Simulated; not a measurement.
Records of electronic-structure calculations.

```json
{"subject": "Be2Sn (model cell, started as antifluorite): phonons and vibrational spectra", "lattice_ang": [[0.0, 2.8807, 2.8807], [2.8807, 0.0, 2.8807], [2.8807, 2.8807, 0.0]], "atoms": [["Sn", 0.0, 0.0, 0.0], ["Be", 0.25, 0.25, 0.25], ["Be", 0.75, 0.75, 0.75]], "method": "DFT PBEsol, scalar-relativistic, plane waves, PAW", "program": "unnamed code", "settings_of_one_run": "cutoff 420 eV, 12×12×12 k-mesh, 4×4×4 q-mesh, Methfessel-Paxton occupations, smearing width 0.15 eV", "cost": "2 runs, 4 min in all on 4 threads of Arm Neoverse V2, shared host (the runs of this entry)", "notes": "The structure was built from a prototype and need not be the compound’s stable phase. The program’s warnings: eigensolver not converged, phonon interpolation lacks quadrupole term and vibrations at or below zero. With no gap, or one that is small against the smearing, the frequencies hang on the k mesh and the smearing, most of all near Kohn anomalies. Spin-orbit coupling is left out, which can matter for the heavy elements here. A phonon run warned that its eigensolver left some bands unconverged in a pass. The starting cell was built on a prototype and not taken from a measurement, so the phase need not exist. These are harmonic frequencies at zero temperature: anharmonic shifts, linewidths and thermal expansion are left out.", "results": {"space_group_within_0p01_a": "Fm-3m", "volume_per_atom": "15.9 Å³", "electronic_character": "no gap on this mesh", "highest_optical_mode_at_the_zone_centre_no_lo_to_term": "358 cm⁻¹", "lowest_optical_zone_centre_mode": "297 cm⁻¹", "lowest_mode_on_the_q_mesh_acoustic_modes_at_gamma_apart": "-116 cm⁻¹", "highest_frequency_on_the_path_or_at_a_solved_wavevector": "458 cm⁻¹", "imaginary_modes_on_the_4x4x4_q_mesh": "yes"}}
```

[Logs are printed without paths, hosts, clocks, repeated set-up lines and the standing remarks that a program may print on its own settings, such as how far it seeks lower states.]

[Hosts, paths, dates, database ids (printed as entryN), source tags and the programs' standing remarks are cut or masked in the printed files.]
